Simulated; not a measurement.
# V(100) / 3 layers LiH / Cr(100) under bias, part 2 of 2

How much leaks through the barrier in V(100) / 3 layers LiH / Cr(100)?

unnamed code; plane-wave DFT, PBE+D3(BJ), PAW files; relaxation of a short slab with its lowest layers held; PAW set soft_1 (the session's first sound run).

So far. Step 2 (Relaxation of a short slab): One spacing between layers goes from 1.31 Å at the start to 0.93 Å. The largest force component on a free atom ends at 0.021 eV/Å, under the tolerance of 0.03, after 7 steps.

## Step 3: Current against voltage

Bulk layers are now laid under and over the relaxed middle, so that the leads repeat exactly. The density is solved on a 6×6 mesh with one point along the slab's normal, since vacuum closes the cell; the transmission takes a finer 18×18 mesh, because tunnelling weighs small parts of the zone. The current is taken at 300 K, and the energy step of 0.036 eV resolves that Fermi function; the density is filled with the wider smearing of 0.1 eV, which the coarser mesh needs. The outer part of each lead acts as a reservoir. Both signs of the bias are run because the two electrodes differ.

This step: plane-wave DFT, PBE, PAW files; density and current solved under bias between two reservoirs (Landauer), middle relaxed in a short slab, bulk layers laid on; PAW set soft_1.

System of this step: V(100) / 3 layers LiH / Cr(100). The cell holds 38 atoms: 16 V, 3 H, 3 Li and 16 Cr. Its edges and angles: a = 3.026 Å, b = 3.026 Å, c = 63.161 Å, α = 90.0°, β = 90.0°, γ = 90.0°. It derives from LiH and Cr and V. Regions: left lead, 16 atoms (16 V); barrier, 6 atoms (3 H and 3 Li); right lead, 16 atoms (16 Cr). Vacuum lies along c.

Input file input.yaml:

```yaml
crystal:
  lattice:
    - [3.026, 0.0, 0.0]
    - [0.0, 3.026, 0.0]
    - [0.0, 0.0, 63.1609038108]
  atoms:
    - { symbol: V, position: [0.5, 0.5, 0.1108280531] }
    - { symbol: V, position: [0.0, 0.0, 0.1347827451] }
    - { symbol: V, position: [0.5, 0.5, 0.1587374372] }
    - { symbol: V, position: [0.0, 0.0, 0.1826921292] }
    - { symbol: V, position: [0.5, 0.5, 0.2066468213] }
    - { symbol: V, position: [0.0, 0.0, 0.2306015133] }
    - { symbol: V, position: [0.5, 0.5, 0.2545562053] }
    - { symbol: V, position: [0.0, 0.0, 0.2785108974] }
    - { symbol: V, position: [0.5, 0.5, 0.3024655894] }
    - { symbol: V, position: [0.0, 0.0, 0.3264202815] }
    - { symbol: V, position: [0.5, 0.5, 0.3503749735] }
    - { symbol: V, position: [0.0, 0.0, 0.3743296656] }
    - { symbol: V, position: [0.5, 0.5, 0.3982843576] }
    - { symbol: V, position: [0.0, 0.0, 0.4222390496] }
    - { symbol: V, position: [0.5, 0.5, 0.4454119278] }
    - { symbol: V, position: [0.0, 0.0, 0.4660652755] }
    - { symbol: H, position: [0.0, 0.0, 0.4957628896] }
    - { symbol: Li, position: [0.5, 0.5, 0.4960802501] }
    - { symbol: H, position: [0.5, 0.5, 0.5254616198] }
    - { symbol: Li, position: [0.0, 0.0, 0.5256065717] }
    - { symbol: H, position: [0.0, 0.0, 0.5549501563] }
    - { symbol: Li, position: [0.5, 0.5, 0.5550930342] }
    - { symbol: Cr, position: [0.0, 0.0, 0.5829086314] }
    - { symbol: Cr, position: [0.5, 0.5, 0.5988683294] }
    - { symbol: Cr, position: [0.0, 0.0, 0.619604302] }
    - { symbol: Cr, position: [0.5, 0.5, 0.6403402747] }
    - { symbol: Cr, position: [0.0, 0.0, 0.6610762474] }
    - { symbol: Cr, position: [0.5, 0.5, 0.6818122201] }
    - { symbol: Cr, position: [0.0, 0.0, 0.7025481928] }
    - { symbol: Cr, position: [0.5, 0.5, 0.7232841655] }
    - { symbol: Cr, position: [0.0, 0.0, 0.7440201381] }
    - { symbol: Cr, position: [0.5, 0.5, 0.7647561108] }
    - { symbol: Cr, position: [0.0, 0.0, 0.7854920835] }
    - { symbol: Cr, position: [0.5, 0.5, 0.8062280562] }
    - { symbol: Cr, position: [0.0, 0.0, 0.8269640289] }
    - { symbol: Cr, position: [0.5, 0.5, 0.8477000016] }
    - { symbol: Cr, position: [0.0, 0.0, 0.8684359742] }
    - { symbol: Cr, position: [0.5, 0.5, 0.8891719469] }
kpoints:
  mp_grid: { grid: [6, 6, 1] }
hamiltonian:
  xc: pbe
  pseudopotentials: { kind: paw, paw: { folder: soft_1 } }
scf:
  occupations: { method: fermi_dirac, width: 0.1 }
  max_iter: 80
output:
  current_voltage:
    leads: [[5, 7], [30, 32]]
    bias: [0.5, -0.5, 1.0, -1.0]
    kmesh: [18, 18]
    de: 0.036
    electrode_ends: [15, 22]
  write_potential: true
  write_density: true
  volumetric_format: npy
  elf: true
```

Command:

```
dft run input.yaml --threads 4 --pin off --max-ram 15360MiB --backend cpu --events-out ev --progress --plain --runs-dir out
```

Numbers of over 12 decimals in the logs are rounded to 6 here.

What it wrote:

```text
[...]
Crystal: 38 atoms, lattice volume = 578.344 Å³
Basis set: ecut = 420 eV, 11131 PW (Γ)
Bands: 267, of which v1, the nominal top of the filled ones, is band 222 counted from 1 (221 counted from 0)
Symmetry: 8 space group operations
[...]
k-points: 10 of 36
[...]
SCF iter   1: F=—  HF=-101375.196724 eV  |F-HF|=—  |Δ(HF+E_count)|=         —  Δρ=2.63e-1  dr2=4.30e4  ethr=3.10e-3  ⟨swp⟩=11.0  Hψ=12859  notcnv=0
[...]
SCF iter  26: F=-101299.125355 eV  HF=-101299.125355 eV  |F-HF|=8.37e-9  |Δ(HF+E_count)|=   8.19e-9  Δρ=1.09e-6  dr2=1.62e-8  ethr=2.25e-11  ⟨swp⟩=16.3  Hψ=12944  notcnv=0
SCF 1 converged in 26 iterations: F = -101299.125355 eV  dr2 = 1.62e-8
[...]
bias +0 V, iteration  1: dr2 4.46e-1 eV, mean Fermi level 11.8250 eV
bias +0 V, iteration  2: dr2 4.72e-3 eV, mean Fermi level 11.8276 eV
bias +0 V, iteration  3: dr2 4.97e-4 eV, mean Fermi level 11.8259 eV
bias +0 V, iteration  4: dr2 4.66e-4 eV, mean Fermi level 11.8263 eV
bias +0 V, iteration  5: dr2 8.01e-5 eV, mean Fermi level 11.8265 eV
bias +0 V, iteration  6: dr2 3.52e-6 eV, mean Fermi level 11.8268 eV
bias +0 V, iteration  7: dr2 9.46e-7 eV, mean Fermi level 11.8268 eV
bias +0 V, iteration  8: dr2 7.00e-7 eV, mean Fermi level 11.8268 eV
bias +0 V, iteration  9: dr2 8.15e-8 eV, mean Fermi level 11.8268 eV
bias +0.5 V, iteration  1: dr2 2.05e3 eV, mean Fermi level 11.7875 eV
bias +0.5 V, iteration  2: dr2 4.94e2 eV, mean Fermi level 11.8089 eV
bias +0.5 V, iteration  3: dr2 1.08e2 eV, mean Fermi level 11.7947 eV
bias +0.5 V, iteration  4: dr2 1.32e-1 eV, mean Fermi level 11.8087 eV
bias +0.5 V, iteration  5: dr2 6.19e-3 eV, mean Fermi level 11.8090 eV
bias +0.5 V, iteration  6: dr2 5.39e-3 eV, mean Fermi level 11.8098 eV
bias +0.5 V, iteration  7: dr2 6.91e-4 eV, mean Fermi level 11.8099 eV
bias +0.5 V, iteration  8: dr2 7.00e-5 eV, mean Fermi level 11.8099 eV
bias +0.5 V, iteration  9: dr2 1.33e-5 eV, mean Fermi level 11.8099 eV
bias +0.5 V, iteration 10: dr2 1.80e-6 eV, mean Fermi level 11.8098 eV
bias +0.5 V, iteration 11: dr2 1.05e-7 eV, mean Fermi level 11.8098 eV
bias +0.5 V, iteration 12: dr2 2.13e-8 eV, mean Fermi level 11.8098 eV
bias -0.5 V, iteration  1: dr2 1.49e-1 eV, mean Fermi level 11.8430 eV
bias -0.5 V, iteration  2: dr2 1.19e-1 eV, mean Fermi level 11.8417 eV
bias -0.5 V, iteration  3: dr2 4.97e-2 eV, mean Fermi level 11.8413 eV
bias -0.5 V, iteration  4: dr2 1.61e-2 eV, mean Fermi level 11.8403 eV
bias -0.5 V, iteration  5: dr2 4.64e-3 eV, mean Fermi level 11.8399 eV
bias -0.5 V, iteration  6: dr2 5.67e-4 eV, mean Fermi level 11.8398 eV
bias -0.5 V, iteration  7: dr2 3.71e-5 eV, mean Fermi level 11.8396 eV
bias -0.5 V, iteration  8: dr2 1.54e-5 eV, mean Fermi level 11.8395 eV
bias -0.5 V, iteration  9: dr2 3.85e-6 eV, mean Fermi level 11.8395 eV
bias -0.5 V, iteration 10: dr2 9.02e-7 eV, mean Fermi level 11.8395 eV
bias -0.5 V, iteration 11: dr2 1.96e-7 eV, mean Fermi level 11.8395 eV
bias -0.5 V, iteration 12: dr2 5.05e-8 eV, mean Fermi level 11.8395 eV
bias +1 V, iteration  1: dr2 4.15e0 eV, mean Fermi level 11.7997 eV
bias +1 V, iteration  2: dr2 5.65e-1 eV, mean Fermi level 11.7977 eV
bias +1 V, iteration  3: dr2 1.65e-1 eV, mean Fermi level 11.7965 eV
bias +1 V, iteration  4: dr2 1.13e-2 eV, mean Fermi level 11.7967 eV
bias +1 V, iteration  5: dr2 6.53e-4 eV, mean Fermi level 11.7964 eV
bias +1 V, iteration  6: dr2 9.05e-5 eV, mean Fermi level 11.7966 eV
bias +1 V, iteration  7: dr2 4.38e-5 eV, mean Fermi level 11.7965 eV
bias +1 V, iteration  8: dr2 7.01e-6 eV, mean Fermi level 11.7965 eV
bias +1 V, iteration  9: dr2 6.89e-7 eV, mean Fermi level 11.7965 eV
bias +1 V, iteration 10: dr2 1.69e-7 eV, mean Fermi level 11.7965 eV
bias +1 V, iteration 11: dr2 4.70e-8 eV, mean Fermi level 11.7965 eV
bias -1 V, iteration  1: dr2 4.50e-2 eV, mean Fermi level 11.8563 eV
bias -1 V, iteration  2: dr2 9.65e-3 eV, mean Fermi level 11.8549 eV
bias -1 V, iteration  3: dr2 1.95e-3 eV, mean Fermi level 11.8540 eV
bias -1 V, iteration  4: dr2 3.77e-4 eV, mean Fermi level 11.8539 eV
bias -1 V, iteration  5: dr2 8.87e-5 eV, mean Fermi level 11.8537 eV
bias -1 V, iteration  6: dr2 1.77e-5 eV, mean Fermi level 11.8536 eV
bias -1 V, iteration  7: dr2 4.40e-6 eV, mean Fermi level 11.8537 eV
bias -1 V, iteration  8: dr2 4.70e-7 eV, mean Fermi level 11.8537 eV
bias -1 V, iteration  9: dr2 1.83e-7 eV, mean Fermi level 11.8537 eV
bias -1 V, iteration 10: dr2 5.11e-8 eV, mean Fermi level 11.8537 eV
transmission: 194 of 1870 steps passed
transmission: 374 of 1870 steps passed
[...]
transmission: 1870 of 1870 steps passed
[...]
SCF converged after 26 iterations
Free energy (F): -101299.125355 eV
[...]
Internal energy: -101297.552624 eV  (E = F + TS)
E sigma→0 (E₀):  -101298.338990 eV
Entropy (-TS):   -1.572731 eV (-41.388 meV/atom)
Fermi energy:    11.823049 eV
[...]
--- Band table (eV; the first three rows and the last of 10) ---
  k-point 0: bands = [... 218 lower, 12.0652, 12.0792, 12.0792, 12.1536, 12.1807, 12.1807, 12.1985, 12.1985, ... 41 higher]
  k-point 1: bands = [... 218 lower, 11.9025, 11.9240, 11.9441, 11.9755, 11.9777, 11.9809, 12.0514, 12.0733, ... 41 higher]
  k-point 2: bands = [... 218 lower, 11.8564, 11.8952, 11.9344, 12.0153, 12.0459, 12.0596, 12.0622, 12.0894, ... 41 higher]
  k-point 9: bands = [... 218 lower, 11.7030, 11.7030, 12.0163, 12.0177, 12.0177, 12.0903, 12.1427, 12.1654, ... 41 higher]
--- Current–voltage curve ---
  leads      : [5, 7] from 7.00 to 26.67 and [30, 32] from 37.83 to 56.16 Å, reservoirs outside 19.52 and 44.49
  electrodes : end at 29.44 and 36.82 Å
  density    : 513 bands, filled at a thermal energy of 1.000e-1 eV; current at 300 K
  bias (V)   current (A)   every other point   every other energy   edges, levels   drop (V)   electrons moved   misfit (meV)   iterations
        +0      0.0000e0            0.0000e0             0.0000e0        0.0000e0     +0.000            0.00e0           35.1   9
      +0.5     2.6066e-7           1.8720e-7            2.6439e-7       1.3914e-8     +0.495           6.20e-3           36.4   12
      -0.5    -2.9748e-7          -3.9464e-7           -2.9840e-7       6.7778e-9     -0.496          -4.17e-3           31.1   12
        +1     5.2079e-7           5.1029e-7            5.2228e-7       2.1780e-7     +0.992           1.36e-2           35.0   11
        -1    -6.3832e-7          -4.9087e-7           -6.3790e-7       2.8251e-8     -0.991          -1.41e-2           35.6   10
  At 0 V the conductance is 4.8190e-7 S, 5.2628e12 S/m².
```

The job ended after 64 min (4 threads of Arm Neoverse V1, shared host; peak memory 7 GiB).

The column dr2 measures how far the density is from self-consistency, as an energy; F and HF (Harris–Foulkes) agree once it is small.

Numbers from this step:

| Property | Result |
| --- | --- |
| free energy | -101299.1254 eV |
| energy at zero smearing | -101298.3390 eV |
| Fermi energy | 11.82 eV |
| conductance at 0 V | 5.26e12 S/m² |
| conductance at 0 V per cell | 0.006220 G₀ |
| current at 0.5 V | 2.61e-7 A |
| voltage drop at 0.5 V | 0.4947 V |
| current at -0.5 V | -2.97e-7 A |
| voltage drop at -0.5 V | -0.4959 V |
| current at 1 V | 5.21e-7 A |
| voltage drop at 1 V | 0.9919 V |
| current at -1 V | -6.38e-7 A |
| voltage drop at -1 V | -0.9912 V |
| cell area | 9.157 Å² |
| I/V at the lowest positive bias, per cell | 0.006728 G₀ |

Cell area 9.157 Å². The current through one cell, I by bias:

```
bias (V)  current through one cell, I (μA)
  -1.000                            -0.638
  -0.500                            -0.297
   0.000                                 0
   0.500                             0.261
   1.000                             0.521
```

Curves for up to five of the biases; the window between the two Fermi levels is ±V/2. Transmission per spin, zone mean against energy, zero at the mean Fermi level; read off at these points:

```
energy (eV)      0 V    0.5 V   -0.5 V      1 V     -1 V
     -0.792        -        -        -  0.00238  0.00401
     -0.720        -        -        -  0.00129  0.00585
     -0.648        -        -        -  0.00321  0.00743
     -0.612        -        -        -   9.2e-4  0.00953
     -0.540        -  0.00206  0.00505  0.00122  0.00779
     -0.468        -  0.00822  0.00796  0.00155   0.0107
     -0.396        -  0.00611  0.00734  0.00179  0.00958
     -0.360        -  0.00274  0.00712  0.00334  0.00803
     -0.288  0.00528  0.00182  0.00653  0.00380  0.00679
     -0.216  0.00543   0.0200  0.00593  0.00497  0.00724
     -0.144   0.0137  0.00311  0.00672  0.00813  0.00628
     -0.108  0.00844  0.00421  0.00695  0.00614  0.00593
     -0.072   0.0147  0.00322   0.0119  0.00693  0.00533
     -0.036  0.00621  0.00522   0.0174  0.00658  0.00674
      0.000  0.00431  0.00415   0.0243  0.00621  0.00805
      0.036  0.00689   0.0123  0.00752   0.0148  0.00643
      0.108  0.00553  0.00841  0.00570  0.00641  0.00673
      0.144  0.00754  0.00970  0.00543  0.00906  0.00695
      0.216  0.00466  0.00893  0.00370  0.00526  0.00868
      0.252   0.0120  0.00810  0.00448  0.00664  0.00961
      0.288  0.00820  0.00876   0.0105  0.00774   0.0108
      0.360        -  0.00986  0.00672   0.0125   0.0125
      0.396        -  0.00950  0.00706   0.0106   0.0124
      0.468        -  0.00810  0.00636  0.00979  0.00507
      0.540        -  0.00528   0.0147   0.0120  0.00704
      0.612        -        -        -   0.0141  0.00949
      0.648        -        -        -  0.00856  0.00933
      0.720        -        -        -   0.0130  0.00620
      0.792        -        -        -   0.0276  0.00704
```

Table of open channels of the leads at 0 V, zone mean by energy, zero at the Fermi level:

```
energy (eV)  channels left  channels right
     -0.288           2.77            1.46
     -0.252           2.94            1.51
     -0.216           2.95            1.48
     -0.180           2.82            1.44
     -0.144           2.79            1.51
     -0.108           2.77            1.65
     -0.072           2.61            1.75
     -0.036           2.50            1.86
      0.000           2.44            1.93
      0.036           2.39            1.94
      0.072           2.33            2.15
      0.108           2.19            2.22
      0.144           2.10            2.25
      0.180           2.05            2.36
      0.216           1.98            2.42
      0.252           1.84            2.55
      0.288           1.71            2.60
```

Table of Hartree potential energy less that at 0 V, planar mean by z:

```
z (Å)  0.5 V (eV)  -0.5 V (eV)  1 V (eV)  -1 V (eV)
  2.5       0.118       -0.121     0.240     -0.240
  5.0       0.229       -0.233     0.461     -0.465
  7.5       0.233       -0.237     0.469     -0.473
 10.0       0.233       -0.237     0.470     -0.473
 12.5       0.233       -0.237     0.469     -0.473
 15.0       0.233       -0.237     0.469     -0.472
 17.5       0.231       -0.237     0.467     -0.471
 20.0       0.232       -0.236     0.468     -0.470
 22.5       0.232       -0.234     0.467     -0.470
 25.0       0.233       -0.240     0.469     -0.473
 27.5       0.230       -0.220     0.464     -0.465
 30.0       0.239       -0.163     0.484     -0.478
 32.5      0.0669     -0.00825     0.111    -0.0788
 35.0      -0.165        0.133    -0.380      0.409
 37.5      -0.257        0.239    -0.521      0.519
 40.0      -0.260        0.252    -0.524      0.520
 42.5      -0.262        0.258    -0.525      0.520
 45.0      -0.263        0.260    -0.524      0.520
 47.5      -0.265        0.261    -0.527      0.523
 50.0      -0.267        0.262    -0.530      0.526
 52.5      -0.267        0.262    -0.530      0.527
 55.0      -0.267        0.263    -0.530      0.527
 57.5      -0.270        0.265    -0.536      0.532
 60.0      -0.173        0.169    -0.341      0.340
 62.5     -0.0447       0.0411   -0.0840     0.0844
```

Valence density in the ca plane at fractional y = 0.000, with atoms of V and H and Li and Cr within 0.2 Å of it. It is the smooth field of the valence electrons, not physical close to the nuclei.

Values in e/Å³, 5 rows by 16 columns, each cell a mean:
```
 6  1  0  6  1  1  6  0  1  1  1  0  1  7  2  4
 0  0  0  0  0  0  0  0  0  0  0  0  0  0  0  0
 0  0  0  0  0  0  0  0  0  0  0  0  0  0  0  0
 1  0  0  1  0  0  1  0  0  0  0  0  0  1  1  1
10  1  1  9  1  2  9  1  1  1  3  1  1 10  3  6
```
Columns run along c (16.0 Å, from fractional 0.37 to 0.62 of the cell), rows up along a (3.0 Å). Atoms in or near the plane, at fractional coordinates: V at (0.37, 0.00), V at (0.42, 0.00), V at (0.47, 0.00), H at (0.50, 0.00), Li at (0.53, 0.00), H at (0.55, 0.00), Cr at (0.58, 0.00), Cr at (0.62, 0.00).

Electrostatic potential energy in the ca plane at fractional y = 0.000, with atoms of V and H and Li and Cr within 0.2 Å of it. With pseudopotentials it is smooth inside the atoms' cores, unlike the true potential.

Ten even steps from '0' (-26 eV) to '9' (14 eV), each cell a mean:
```
99500016854996214896476112157312138841212786
99731158999998768999998522488631279973126998
99987789999999999999999988899987899998789999
99999999999999999999999999999999999999999999
99999999999999999999999999999999999999999999
99864479999999889999999755799864689986458999
99610027988997436998797311268511158961114897
88400006722885003884166123147213128841322785
```
Columns run along c (16.0 Å, from fractional 0.44 to 0.70 of the cell; values clipped at the 3rd and 97th percentile), rows up along a (3.0 Å). Atoms in or near the plane, at fractional coordinates: V at (0.47, 0.00), H at (0.50, 0.00), Li at (0.53, 0.00), H at (0.55, 0.00), Cr at (0.58, 0.00), Cr at (0.62, 0.00), Cr at (0.66, 0.00).

ELF in the ca plane at fractional y = 0.000, with atoms of V and H and Li and Cr within 0.2 Å of it. It is the smooth field of the valence electrons, not physical close to the nuclei.

Values in units of 1e-1, 5 rows by 16 columns, each cell a mean:
```
6.2 3.1 3.1 6.1 3.4 3.5 6.1 4.8 9.7 2.7 3.0 8.6 5.9 5.5 3.4 4.1
2.2 3.8 4.2 2.2 3.7 4.1 2.3 2.6 5.0 0.8 0.6 4.1 3.4 2.0 3.6 2.6
3.6 4.8 4.9 3.7 4.4 5.1 3.6 2.4 1.6 0.9 0.9 1.4 2.7 3.9 4.7 3.7
2.9 3.3 3.7 2.9 3.4 3.6 3.1 3.2 7.2 1.0 0.5 5.9 4.2 2.2 3.2 2.5
6.8 3.1 3.0 6.8 3.5 3.6 6.7 5.3 9.9 3.8 4.5 8.9 6.3 6.8 3.8 4.9
```
Columns run along c (16.0 Å, from fractional 0.37 to 0.62 of the cell), rows up along a (3.0 Å). Atoms in or near the plane, at fractional coordinates: V at (0.37, 0.00), V at (0.42, 0.00), V at (0.47, 0.00), H at (0.50, 0.00), Li at (0.53, 0.00), H at (0.55, 0.00), Cr at (0.58, 0.00), Cr at (0.62, 0.00).

The biased cycles converged, and the potential of a lead differs from one period to the next by at most 36 meV, within some hundredths of an eV as wanted.

By hand: at 1 V the transmission averages 0.00659 per spin between −V/2 and V/2, so I ≈ G0 T V = 7.748×10⁻⁵ S × 0.00659 × 1 V = 5.1e-7 A, against 5.2e-7 A from the program's sum.

## Step 4: Differences of the sweep

This step: plane-wave DFT, PBE, PAW files; density and current solved under bias between two reservoirs (Landauer), differences of the sweep; PAW set soft_1.

dI/dV by differences against bias:

```
bias (V)  dI/dV by differences (G0 a cell)
  -0.750                           0.00880
  -0.250                           0.00768
   0.250                           0.00673
   0.750                           0.00671
```

Rectification, by row:

```
|V| (V)  I(+V) / |I(-V)|
    0.5           0.8762
      1           0.8159
```

## Step 5: Outcome

- conductance at 0 V: 5.3e12 S/m²
- current density at -1 V: -6.97e12 A/m²
- current density at -0.5 V: -3.25e12 A/m²
- current density at 0.5 V: 2.85e12 A/m²
- current density at 1 V: 5.69e12 A/m²
- voltage drop at 1 V: 0.992 V

In words: The junction passes 5.7e12 A/m² at 1 V and has a conductance of 5.3e12 S/m² at 0 V. With 0.0062 G0 per surface cell the junction is in the tunnelling regime. 99.2 % of the bias falls between the cuts in the two leads at 1 V, the rest at the reservoirs. From 0.5 to 1 V in size, I/V changes by a factor of 1.00 on the positive branch (near linear) and 1.1 on the negative one (near linear). The program's estimate of what unresolved edges and levels may hide is 0.42 times the current at worst; it passes a fifth at 1 V, so those currents, and ratios taken from them, are uncertain by as much. On every other k-point the current differs by up to 33 % (at -0.5 V), so the mesh isn't converged. A semilocal functional makes the barrier's gap too small, which is expected to leave the current too high. The runs have no spin polarisation, although Cr can order magnetically, which would change the channels. The LiH is strained by 4.8 % in plane. Cr(100) is stretched by 4.9 % in plane to fit V(100), at its own atomic volume.

[Logs are printed without paths, hosts, clocks, repeated set-up lines and the standing remarks that a program may print on its own settings, such as how far it seeks lower states.]

[Hosts, paths, dates, database ids (printed as entryN), source tags and the programs' standing remarks are cut or masked in the printed files.]
